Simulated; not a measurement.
# WGe2As4 monolayer in a perpendicular field, part 2 of 4

Wanted: the out-of-plane response of the WGe2As4 monolayer. A positive field points along +c.

Plane-wave DFT, PBEsol-D3(BJ), built-in PAW (the session's first sound run).

So far. Step 2 (Relaxation): The lattice constant a goes from 3.730 to 3.584 Å.

## 3. Single point, field 0, start network

A sawtooth potential applies the field, turning back in the middle of the vacuum. With the dipole correction the typed value is the field outside the slab. The induced dipole is small, so the SCF threshold is tight.

The cell differs from the one that the last finished run ended in (c 49.778 → 28.109 Å).

input.yaml

```yaml
crystal:
  lattice:
    - [3.584057734, 0.0, 0.0]
    - [-1.792028867, 3.1038850463, 0.0]
    - [0.0, 0.0, 28.1093907978]
  atoms:
    - { symbol: As, position: [0.0, 0.0, 0.3201776967] }
    - { symbol: Ge, position: [0.3333333333, 0.6666666667, 0.3624698833] }
    - { symbol: As, position: [0.3333333333, 0.6666666667, 0.4478751595] }
    - { symbol: W, position: [0.0, 0.0, 0.5] }
    - { symbol: As, position: [0.3333333333, 0.6666666667, 0.5521248405] }
    - { symbol: Ge, position: [0.3333333333, 0.6666666667, 0.6375301167] }
    - { symbol: As, position: [0.0, 0.0, 0.6798223033] }
kpoints:
  mp_grid: { grid: [12, 12, 1] }
  band_path:
    path: [[0, 0, 0], [0.5, 0, 0], [0.33333333, 0.33333333, 0], [0, 0, 0]]
    npoints: 16
hamiltonian:
  xc: pbesol
  dispersion: d3bj
scf:
  occupations: { method: fermi_dirac, width: 0.02585 }
  convergence: { dr2_threshold: 1.0e-10 }
efield:
  axis: 3
  dipole_correction: true
  ramp_position: 0.97
  ramp_width: 0.06
  amplitude: 0
output:
  dos: { projected: true, e_range: [-6, 5] }
  bader: true
  write_potential: true
  write_density: true
  volumetric_format: npy
  elf: true
```

Started as:

```bash
$ dft run input.yaml --threads 4 --pin off --max-ram 12288MiB --backend cpu --events-out ev --progress --plain --runs-dir out
```

Numbers of over 12 decimals in the logs are rounded to 6 here.

What it wrote:

```text
[...]
Crystal: 7 atoms, lattice volume = 312.703 Å³
Basis set: ecut = 420 eV, 6015 PW (Γ)
Bands: 62, of which v1, the nominal top of the filled ones, is band 51 counted from 1 (50 counted from 0)
Symmetry: 6 space group operations
k-points: 19 of 144 (time reversal used)
[...]
SCF iter   1: F=—  HF=-38017.642080 eV  |F-HF|=—  |Δ(HF+E_count)|=         —  Δρ=4.77e-3  dr2=6.70e-1  ethr=1.77e-3  p=0.000 e·Å  D=2.21e-13 V/Å  ΔV_dip=-0.00 eV  dr2_dipole=1.34e-7  V_vac-E_F(+/−)=5.03/5.03 eV  ⟨swp⟩=7.5  Hψ=4627  notcnv=0  defer=6
efield: sawtooth ramp at fractional position 0.9700 (set: `efield.ramp_position`, or a place that a band, a saddle search or an elastic batch's reference lends), width 0.0600; the density the first Hamiltonian is built on has a dipole p = 0.000 e·Å; the dipole correction subtracts the counter field D = 2.21e-13 V/Å, which shifts the + side's vacuum level by -0.00 eV against the − side's; the planar-averaged density in the ramp window peaks in size at 2.1e-5 e/Å³
[...]
SCF iter   2: F=—  HF=-38017.866958 eV  |F-HF|=—  |Δ(HF+E_count)|=   2.25e-1  Δρ=8.77e-3  dr2=3.44e0  ethr=6.56e-4  p=-0.000 e·Å  D=-3.58e-5 V/Å  ΔV_dip=0.00 eV  dr2_dipole=4.49e-7  V_vac-E_F(+/−)=3.36/3.36 eV  ⟨swp⟩=3.3  Hψ=1774  notcnv=0  defer=78  recentre
[...]
SCF iter  14: F=-38017.583611 eV  HF=-38017.583611 eV  |F-HF|=1.46e-11  |Δ(HF+E_count)|=    0.00e0  Δρ=1.04e-7  dr2=7.88e-11  ethr=1.00e-12  p=0.000 e·Å  D=1.68e-7 V/Å  ΔV_dip=-0.00 eV  dr2_dipole=9.51e-12  V_vac-E_F(+/−)=4.60/4.60 eV  ⟨swp⟩=9.9  Hψ=4167  notcnv=0
SCF 1 converged in 14 iterations: F = -38017.583611 eV  dr2 = 7.88e-11
[...]
NSCF: frozen V_eff on 49 k-points
efield: sawtooth ramp at fractional position 0.9700 (kept from the solve that this one continues, or follows in the run), width 0.0600; the density the first Hamiltonian is built on has a dipole p = 0.000 e·Å; the dipole correction subtracts the counter field D = 1.68e-7 V/Å, which shifts the + side's vacuum level by -0.00 eV against the − side's; the planar-averaged density in the ramp window peaks in size at 1.0e-5 e/Å³
WARN: The output density's exchange-correlation potential varies sharply where the density is thin. Do not read a vacuum level from v_tot or v_xc, or from such a field of the output density. On a cell that repeats whose density bears no net charge and no dipole along the vacuum's axis use v_es (v_loc + v_h of the components); under efield.dipole_correction with no amplitude use v_es + v_field, which holds any externa [...]
SCF converged after 14 iterations
Free energy (F): -38017.583611 eV
[...]
Internal energy: -38017.583611 eV  (E = F + TS)
E sigma→0 (E₀):  -38017.583611 eV
Entropy (-TS):   -0.000000 eV (-0.000 meV/atom)
Fermi energy:    2.689084 eV
Dipole field:    D = -0.000003 V/Å  (p = -0.000005 e·Å, saw-weighted, corrected)
Work function:   Φ+ = 4.6019 eV   Φ− = 4.6018 eV
Levels:          The Fermi level and band energies are counted from a zero that moves with the ramp; work functions are not
[...]
--- Band table (eV; the first three rows and the last of 19) ---
  k-point 0: bands = [... 47 lower, 2.3256, 2.3256, 2.3626, 2.3626, 4.8518, 4.8529, 5.4416, 5.4416, ... 7 higher]
  k-point 1: bands = [... 47 lower, 1.6503, 2.1053, 2.1498, 2.2385, 4.9431, 5.0011, 5.6069, 5.6211, ... 7 higher]
  k-point 2: bands = [... 47 lower, 1.4233, 1.6247, 1.6799, 2.0658, 4.4168, 4.5346, 5.3150, 5.5135, ... 7 higher]
  k-point 18: bands = [... 47 lower, -0.3169, 0.5890, 1.3010, 2.3565, 3.0155, 3.2427, 4.1900, 4.3717, ... 7 higher]
--- Bader charges: 7 sites ---
  site symbol  charge [e]  shift [e]
     0     As     -0.2854     0.0010
     1     Ge      0.3956     0.0012
     2     As     -0.5126     0.0009
     3      W      0.8048     0.0015
     4     As     -0.5126     0.0009
     5     Ge      0.3956     0.0012
     6     As     -0.2854     0.0010
  estimated error of the sums over rays = 8.6e-4 e
```

The job ended after 41 s (4 threads of Intel Xeon Platinum 8488C (Sapphire Rapids), shared host; peak memory 1.2 GiB; 2.6 min of CPU time).

In the SCF lines HF is the Harris–Foulkes energy and dr2 the Hartree energy of the density residual, in eV; the loop may stop once dr2 is under the threshold and the program's other checks hold. Hψ counts applications of the Hamiltonian.

Numbers from this step:

```yaml
dipole_along_the_normal: -5.44e-6 e·Å
gap_along_the_path: 0.6384 eV
smallest_direct_gap_along_the_path: 0.6590 eV
ionisation_energy_upper_face: 4.928 eV
electron_affinity_upper_face: 4.290 eV
gap_the_smaller_of_path_and_mesh: 0.6384 eV
```

Running mean over a fixed 2.8 Å (it still follows the layers) of the planar mean; the ramp of the sawtooth is left out. Table of electron's electrostatic potential energy less the Fermi level by z:

z (Å), electron's electrostatic potential energy less the Fermi level (eV) and a bar from the least value:
```
        4       4.60 ##############################
        5       4.60 ##############################
        6       4.54 ##############################
        7       3.63 ############################
        8       0.86 #####################
        9      -3.63 ##########
       10      -4.68 ########
       11      -3.42 ###########
       12      -1.96 ##############
       13      -6.14 #####
       14      -8.04 
       15      -6.60 ###
       16      -2.14 ##############
       17      -3.15 ############
       18      -4.52 ########
       19      -4.04 #########
       20       0.41 ####################
       21       3.36 ###########################
       22       4.52 ##############################
       23       4.60 ##############################
       24       4.60 ##############################
       25       4.60 ##############################
```

The density of states has structure finer than the step of the table below, so its rows give means over 0.25 eV, whole bins alone (the curve runs from -6 to 2.3 eV). Peaks (eV: height): -5.200: 9.39, -4.700: 13.4, -2.170: 13.8, -1.780: 10.8, -1.070: 8.86, 1.530: 7.45, 2.050: 7.93.

Table of density of states by energy, zero at the Fermi level of the run, which the smearing sets inside the gap; means over each step:

energy (eV), density of states (states/eV a cell) and a bar:
```
    -5.75        0.6 ###
    -5.50        2.1 #########
    -5.25        4.2 ##################
    -5.00        4.0 #################
    -4.75        4.8 #####################
    -4.50        3.1 #############
    -4.25        3.0 #############
    -4.00        3.0 #############
    -3.75        3.2 ##############
    -3.50        3.2 ##############
    -3.25        4.0 #################
    -3.00        5.8 #########################
    -2.75        5.7 #########################
    -2.50        6.6 ############################
    -2.25        7.0 ##############################
    -2.00        6.0 ##########################
    -1.75        6.4 ###########################
    -1.50        3.9 #################
    -1.25        3.1 #############
    -1.00        4.7 ####################
    -0.75        2.3 ##########
    -0.50        1.7 #######
    -0.25        0.1 
     0.00        0.0 
     0.25        0.3 #
     0.50        1.4 ######
     0.75        2.6 ###########
     1.00        1.9 ########
     1.25        3.1 ##############
     1.50        4.8 #####################
     1.75        5.4 #######################
     2.00        5.3 #######################
```

Projected DOS per atom over height of the atomic layer and energy from the Fermi level. Layers: As Ge As W As Ge As from below.

Values in states/eV, 22 rows by 7 columns, each cell a mean:
```
0.55 0.55 0.49 1.35 0.49 0.55 0.55
0.61 0.60 0.52 1.77 0.52 0.60 0.61
0.31 0.26 0.24 1.78 0.24 0.26 0.31
0.20 0.20 0.14 1.00 0.14 0.20 0.20
0.15 0.20 0.12 0.76 0.12 0.20 0.15
0.01 0.02 0.01 0.18 0.01 0.02 0.01
0.01 0.00 0.00 0.01 0.00 0.00 0.01
0.22 0.12 0.07 0.85 0.07 0.12 0.22
0.35 0.21 0.31 1.92 0.31 0.21 0.35
0.47 0.23 0.41 0.88 0.41 0.23 0.47
1.00 0.39 0.87 1.29 0.87 0.39 1.00
1.30 0.43 0.92 1.41 0.92 0.43 1.30
1.01 0.58 0.87 1.22 0.87 0.58 1.01
1.01 0.53 0.84 1.12 0.84 0.53 1.01
0.62 0.45 0.70 0.82 0.70 0.45 0.62
0.43 0.44 0.49 0.73 0.49 0.44 0.43
0.43 0.34 0.38 0.59 0.38 0.34 0.43
0.39 0.36 0.41 0.59 0.41 0.36 0.39
0.41 0.48 0.75 0.77 0.75 0.48 0.41
0.40 0.50 0.83 0.59 0.83 0.50 0.40
0.15 0.20 0.64 0.60 0.64 0.20 0.15
0.01 0.01 0.13 0.11 0.13 0.01 0.01
```
Columns: height of the atomic layer (Å) from 9 to 19.1 (not evenly spaced); rows upwards: energy from the Fermi level (eV) from -5.96 to 2.23.

Electronic bands along the path, in eV, zero at the Fermi level of the run, which the smearing sets inside the gap:

| point | band 48 | band 49 | band 50 | band 51 | band 52 | band 53 | band 54 | band 55 |
| --- | --- | --- | --- | --- | --- | --- | --- | --- |
| Γ | -0.36 | -0.36 | -0.33 | -0.33 | 2.16 | 2.16 | 2.75 | 2.75 |
| halfway | -1.58 | -1.53 | -1.50 | -0.99 | 1.36 | 1.62 | 1.94 | 2.38 |
| M | -2.29 | -2.24 | -1.64 | -1.03 | 0.93 | 1.21 | 1.41 | 1.43 |
| halfway | -2.61 | -2.20 | -1.74 | -0.85 | 0.54 | 1.00 | 1.61 | 2.37 |
| K | -3.01 | -2.10 | -1.39 | -0.33 | 0.33 | 0.55 | 1.50 | 1.68 |
| halfway | -2.13 | -2.10 | -1.49 | -1.05 | 1.39 | 1.74 | 2.07 | 2.72 |
| Γ | -0.36 | -0.36 | -0.33 | -0.33 | 2.16 | 2.16 | 2.75 | 2.75 |

ELF in the ca plane at fractional y = 0.667, with atoms of Ge and As within 0.2 Å of it. It is the smooth field of the valence electrons, not physical close to the nuclei.

Ten even steps from '0' (0.00) to '9' (0.74), each cell a mean:
```
00001258988776421123553222245421123577789874
00001368988765320012332222123310012567789975
00000246887887642236775322467642235688788753
00000012456776555678898534799876655567754321
00000000124542246987568634775589852135431000
00000000013420026984226534642269840013320000
00000000013430026985237534653379841014421000
00000001235654456888788634788788754456642110
00000124677887654457897423589864445678776532
```
Columns run along c (16.0 Å, from fractional 0.19 to 0.76 of the cell), rows up along a (3.6 Å). Atoms in or near the plane, at fractional coordinates: Ge at (0.36, 0.33), As at (0.45, 0.33), As at (0.55, 0.33), Ge at (0.64, 0.33).

Electrostatic potential energy in the ca plane at fractional y = 0.667, with atoms of Ge and As within 0.2 Å of it. With pseudopotentials it is smooth inside the atoms' cores, unlike the true potential.

Ten even steps from '0' (-31 eV) to '9' (7 eV), each cell a mean:
```
99999999987788999999998766789999999887778999
99999999887788999999998656789999999987678999
99999999988788889999888777788899998888788999
99999999998865468886557888765578875457889999
99999999998620016755764788547646730014899999
99999999998500004648994687489955610002799999
99999999998510005747994687469856720003799999
99999999998742247864445788744457862136899999
99999999988877788988778777877789987778889999
```
Columns run along c (16.0 Å, from fractional 0.19 to 0.76 of the cell; values clipped at the 3rd and 97th percentile), rows up along a (3.6 Å). Atoms in or near the plane, at fractional coordinates: Ge at (0.36, 0.33), As at (0.45, 0.33), As at (0.55, 0.33), Ge at (0.64, 0.33).

Valence density in the ca plane at fractional y = 0.667, with atoms of Ge and As within 0.2 Å of it. It is the smooth field of the valence electrons, not physical close to the nuclei.

Ten steps, logarithmic in the rise over the least value, from '0' (0 e/Å³) to '9' (38 e/Å³), each cell a mean:
```
00000000011111000000001111110000000011110000
00000000011110000000001111100000000011110000
00000000001111000000111111111000000111110000
00000000000111110011221111112110011111100000
00000000000125531124652111246531124542100000
00000000000159952136984111269852138972100000
00000000000147842126873111258742126862100000
00000000000123321112332111123321112321100000
00000000001111100001111111111100001111100000
```
Columns run along c (16.0 Å, from fractional 0.19 to 0.76 of the cell), rows up along a (3.6 Å). Atoms in or near the plane, at fractional coordinates: Ge at (0.36, 0.33), As at (0.45, 0.33), As at (0.55, 0.33), Ge at (0.64, 0.33).

The gap is 0.64 eV, with the valence edge 4.93 eV and the conduction edge 4.29 eV under the upper vacuum level. Spin-orbit coupling, left out in this run, matters for the bands of elements this heavy.

## 4. Single point, field 0.1 V/Å

Changes to input.yaml since step 3:

```diff
@@ -27,8 +27,6 @@
   dipole_correction: true
-  ramp_position: 0.97
-  ramp_width: 0.06
-  amplitude: 0
+  ramp_position: 0.9605
+  ramp_width: 0.079
+  amplitude: 0.1
 output:
-  dos: { projected: true, e_range: [-6, 5] }
-  bader: true
   write_potential: true
@@ -36,2 +34 @@
   volumetric_format: npy
-  elf: true
```

What it wrote:

```text
[...]
Crystal: 7 atoms, lattice volume = 312.703 Å³
Basis set: ecut = 420 eV, 6015 PW (Γ)
Bands: 62, of which v1, the nominal top of the filled ones, is band 51 counted from 1 (50 counted from 0)
Symmetry: 6 space group operations
k-points: 19 of 144 (time reversal used)
[...]
k-point 0: bands = [... 47 lower, 2.3144, 2.3144, 2.3730, 2.3730, 4.8203, 4.8824, 5.4406, 5.4406, ... 7 higher]
  k-point 1: bands = [... 47 lower, 1.6505, 2.0954, 2.1588, 2.2383, 4.9344, 5.0071, 5.5968, 5.6197, ... 7 higher]
  k-point 2: bands = [... 47 lower, 1.4226, 1.6165, 1.6873, 2.0656, 4.4126, 4.5372, 5.3137, 5.5128, ... 7 higher]
  k-point 18: bands = [... 47 lower, -0.3177, 0.5882, 1.3012, 2.3560, 3.0150, 3.2420, 4.1889, 4.3714, ... 7 higher]
[key lines of the parts left out:]
SCF converged after 15 iterations
Free energy (F): -38017.587359 eV
Fermi energy:    2.691077 eV
Dipole field:    D = 0.043383 V/Å  (p = 0.074971 e·Å, saw-weighted, corrected)
```

It took 23 s on 4 threads; peak memory 1.1 GiB; 88 s of CPU time.

The dipole is 0.0750 e·Å, and the gap 0.627 eV.

## 5. Single point, field -0.1 V/Å

Changes to input.yaml since step 4:

```diff
@@ -29,3 +29,3 @@
   ramp_width: 0.079
-  amplitude: 0.1
+  amplitude: -0.1
 output:
```

What it wrote:

```text
[...]
Crystal: 7 atoms, lattice volume = 312.703 Å³
Basis set: ecut = 420 eV, 6015 PW (Γ)
Bands: 62, of which v1, the nominal top of the filled ones, is band 51 counted from 1 (50 counted from 0)
Symmetry: 6 space group operations
k-points: 19 of 144 (time reversal used)
[...]
k-point 0: bands = [... 47 lower, 2.3144, 2.3144, 2.3730, 2.3730, 4.8203, 4.8824, 5.4406, 5.4406, ... 7 higher]
  k-point 1: bands = [... 47 lower, 1.6505, 2.0954, 2.1588, 2.2383, 4.9344, 5.0071, 5.5968, 5.6197, ... 7 higher]
  k-point 2: bands = [... 47 lower, 1.4226, 1.6165, 1.6873, 2.0656, 4.4126, 4.5372, 5.3137, 5.5128, ... 7 higher]
  k-point 18: bands = [... 47 lower, -0.3177, 0.5882, 1.3012, 2.3560, 3.0150, 3.2420, 4.1889, 4.3714, ... 7 higher]
[key lines of the parts left out:]
SCF converged after 15 iterations
Free energy (F): -38017.587359 eV
Fermi energy:    2.691077 eV
Dipole field:    D = -0.043383 V/Å  (p = -0.074971 e·Å, saw-weighted, corrected)
```

Elapsed: 23 s, on 4 threads; peak memory 1.1 GiB; 89 s of CPU time.

The dipole is -0.0750 e·Å, and the gap 0.627 eV.

## 6. Single point, field 0.2 V/Å

Changes to input.yaml since step 5:

```diff
@@ -29,3 +29,3 @@
   ramp_width: 0.079
-  amplitude: -0.1
+  amplitude: 0.2
 output:
```

What it wrote:

```text
[...]
Crystal: 7 atoms, lattice volume = 312.703 Å³
Basis set: ecut = 420 eV, 6015 PW (Γ)
Bands: 62, of which v1, the nominal top of the filled ones, is band 51 counted from 1 (50 counted from 0)
Symmetry: 6 space group operations
k-points: 19 of 144 (time reversal used)
[...]
k-point 0: bands = [... 47 lower, 2.2934, 2.2934, 2.3914, 2.3914, 4.7860, 4.9107, 5.4378, 5.4378, ... 7 higher]
  k-point 1: bands = [... 47 lower, 1.6512, 2.0755, 2.1761, 2.2378, 4.9135, 5.0197, 5.5755, 5.6157, ... 7 higher]
  k-point 2: bands = [... 47 lower, 1.4206, 1.5984, 1.7028, 2.0650, 4.4009, 4.5440, 5.3099, 5.5110, ... 7 higher]
  k-point 18: bands = [... 47 lower, -0.3201, 0.5860, 1.3020, 2.3545, 3.0136, 3.2401, 4.1855, 4.3704, ... 7 higher]
[key lines of the parts left out:]
SCF converged after 16 iterations
Free energy (F): -38017.598605 eV
Fermi energy:    2.696218 eV
Dipole field:    D = 0.086776 V/Å  (p = 0.149958 e·Å, saw-weighted, corrected)
```

It took 24 s on 4 threads; peak memory 1.1 GiB.

The dipole is 0.150 e·Å, and the gap 0.608 eV.

## 7. Single point, field -0.2 V/Å

Changes to input.yaml since step 6:

```diff
@@ -29,3 +29,3 @@
   ramp_width: 0.079
-  amplitude: 0.2
+  amplitude: -0.2
 output:
```

What it wrote:

```text
[...]
Crystal: 7 atoms, lattice volume = 312.703 Å³
Basis set: ecut = 420 eV, 6015 PW (Γ)
Bands: 62, of which v1, the nominal top of the filled ones, is band 51 counted from 1 (50 counted from 0)
Symmetry: 6 space group operations
k-points: 19 of 144 (time reversal used)
[...]
k-point 0: bands = [... 47 lower, 2.2934, 2.2934, 2.3914, 2.3914, 4.7860, 4.9107, 5.4378, 5.4378, ... 7 higher]
  k-point 1: bands = [... 47 lower, 1.6512, 2.0755, 2.1761, 2.2378, 4.9135, 5.0197, 5.5755, 5.6157, ... 7 higher]
  k-point 2: bands = [... 47 lower, 1.4206, 1.5984, 1.7028, 2.0650, 4.4009, 4.5440, 5.3099, 5.5110, ... 7 higher]
  k-point 18: bands = [... 47 lower, -0.3201, 0.5860, 1.3020, 2.3545, 3.0136, 3.2401, 4.1855, 4.3704, ... 7 higher]
[key lines of the parts left out:]
SCF converged after 16 iterations
Free energy (F): -38017.598605 eV
Fermi energy:    2.696218 eV
Dipole field:    D = -0.086776 V/Å  (p = -0.149957 e·Å, saw-weighted, corrected)
```

The job ended after 24 s (4 threads; peak memory 1.1 GiB).

The dipole is -0.150 e·Å, and the gap 0.608 eV.

## 8. Single point, field 0.35 V/Å

Changes to input.yaml since step 7:

```diff
@@ -27,6 +27,8 @@
   dipole_correction: true
-  ramp_position: 0.9605
-  ramp_width: 0.079
-  amplitude: -0.2
+  ramp_position: 0.9397
+  ramp_width: 0.1207
+  amplitude: 0.35
 output:
+  dos: { projected: true, e_range: [-6, 5] }
+  bader: true
   write_potential: true
@@ -34 +36,2 @@
   volumetric_format: npy
+  elf: true
```

What it wrote:

```text
[...]
Crystal: 7 atoms, lattice volume = 312.703 Å³
Basis set: ecut = 420 eV, 6015 PW (Γ)
Bands: 62, of which v1, the nominal top of the filled ones, is band 51 counted from 1 (50 counted from 0)
Symmetry: 6 space group operations
k-points: 19 of 144 (time reversal used)
[...]
k-point 18: bands = [... 47 lower, -0.3270, 0.5796, 1.3037, 2.3502, 3.0093, 3.2343, 4.1761, 4.3673, ... 7 higher]
--- Bader charges: 7 sites ---
  site symbol  charge [e]  shift [e]
     0     As     -0.3099     0.0010
     1     Ge      0.3981     0.0012
     2     As     -0.5116     0.0009
     3      W      0.8047     0.0015
     4     As     -0.5134     0.0009
     5     Ge      0.3930     0.0012
     6     As     -0.2609     0.0010
  estimated error of the sums over rays = 8.9e-4 e
[key lines of the parts left out:]
SCF converged after 15 iterations
Free energy (F): -38017.629538 eV
Fermi energy:    2.706004 eV
Dipole field:    D = 0.151904 V/Å  (p = 0.262506 e·Å, saw-weighted, corrected)
```

Run time: 42 s. Hardware: 4 threads; peak memory 1.2 GiB; 2.7 min of CPU time.

The dipole is 0.263 e·Å, and the gap 0.574 eV.

(Part 2 of 4 ends here.)

[Logs are printed without paths, hosts, clocks, repeated set-up lines and the standing remarks that a program may print on its own settings, such as how far it seeks lower states.]

[Hosts, paths, dates, database ids (printed as entryN), source tags and the programs' standing remarks are cut or masked in the printed files.]

[Maps of the electrostatic potential energy from the program leave out the sawtooth potential of an applied field or a dipole correction, so their vacuum need not be flat; planar profiles and work functions include it.]
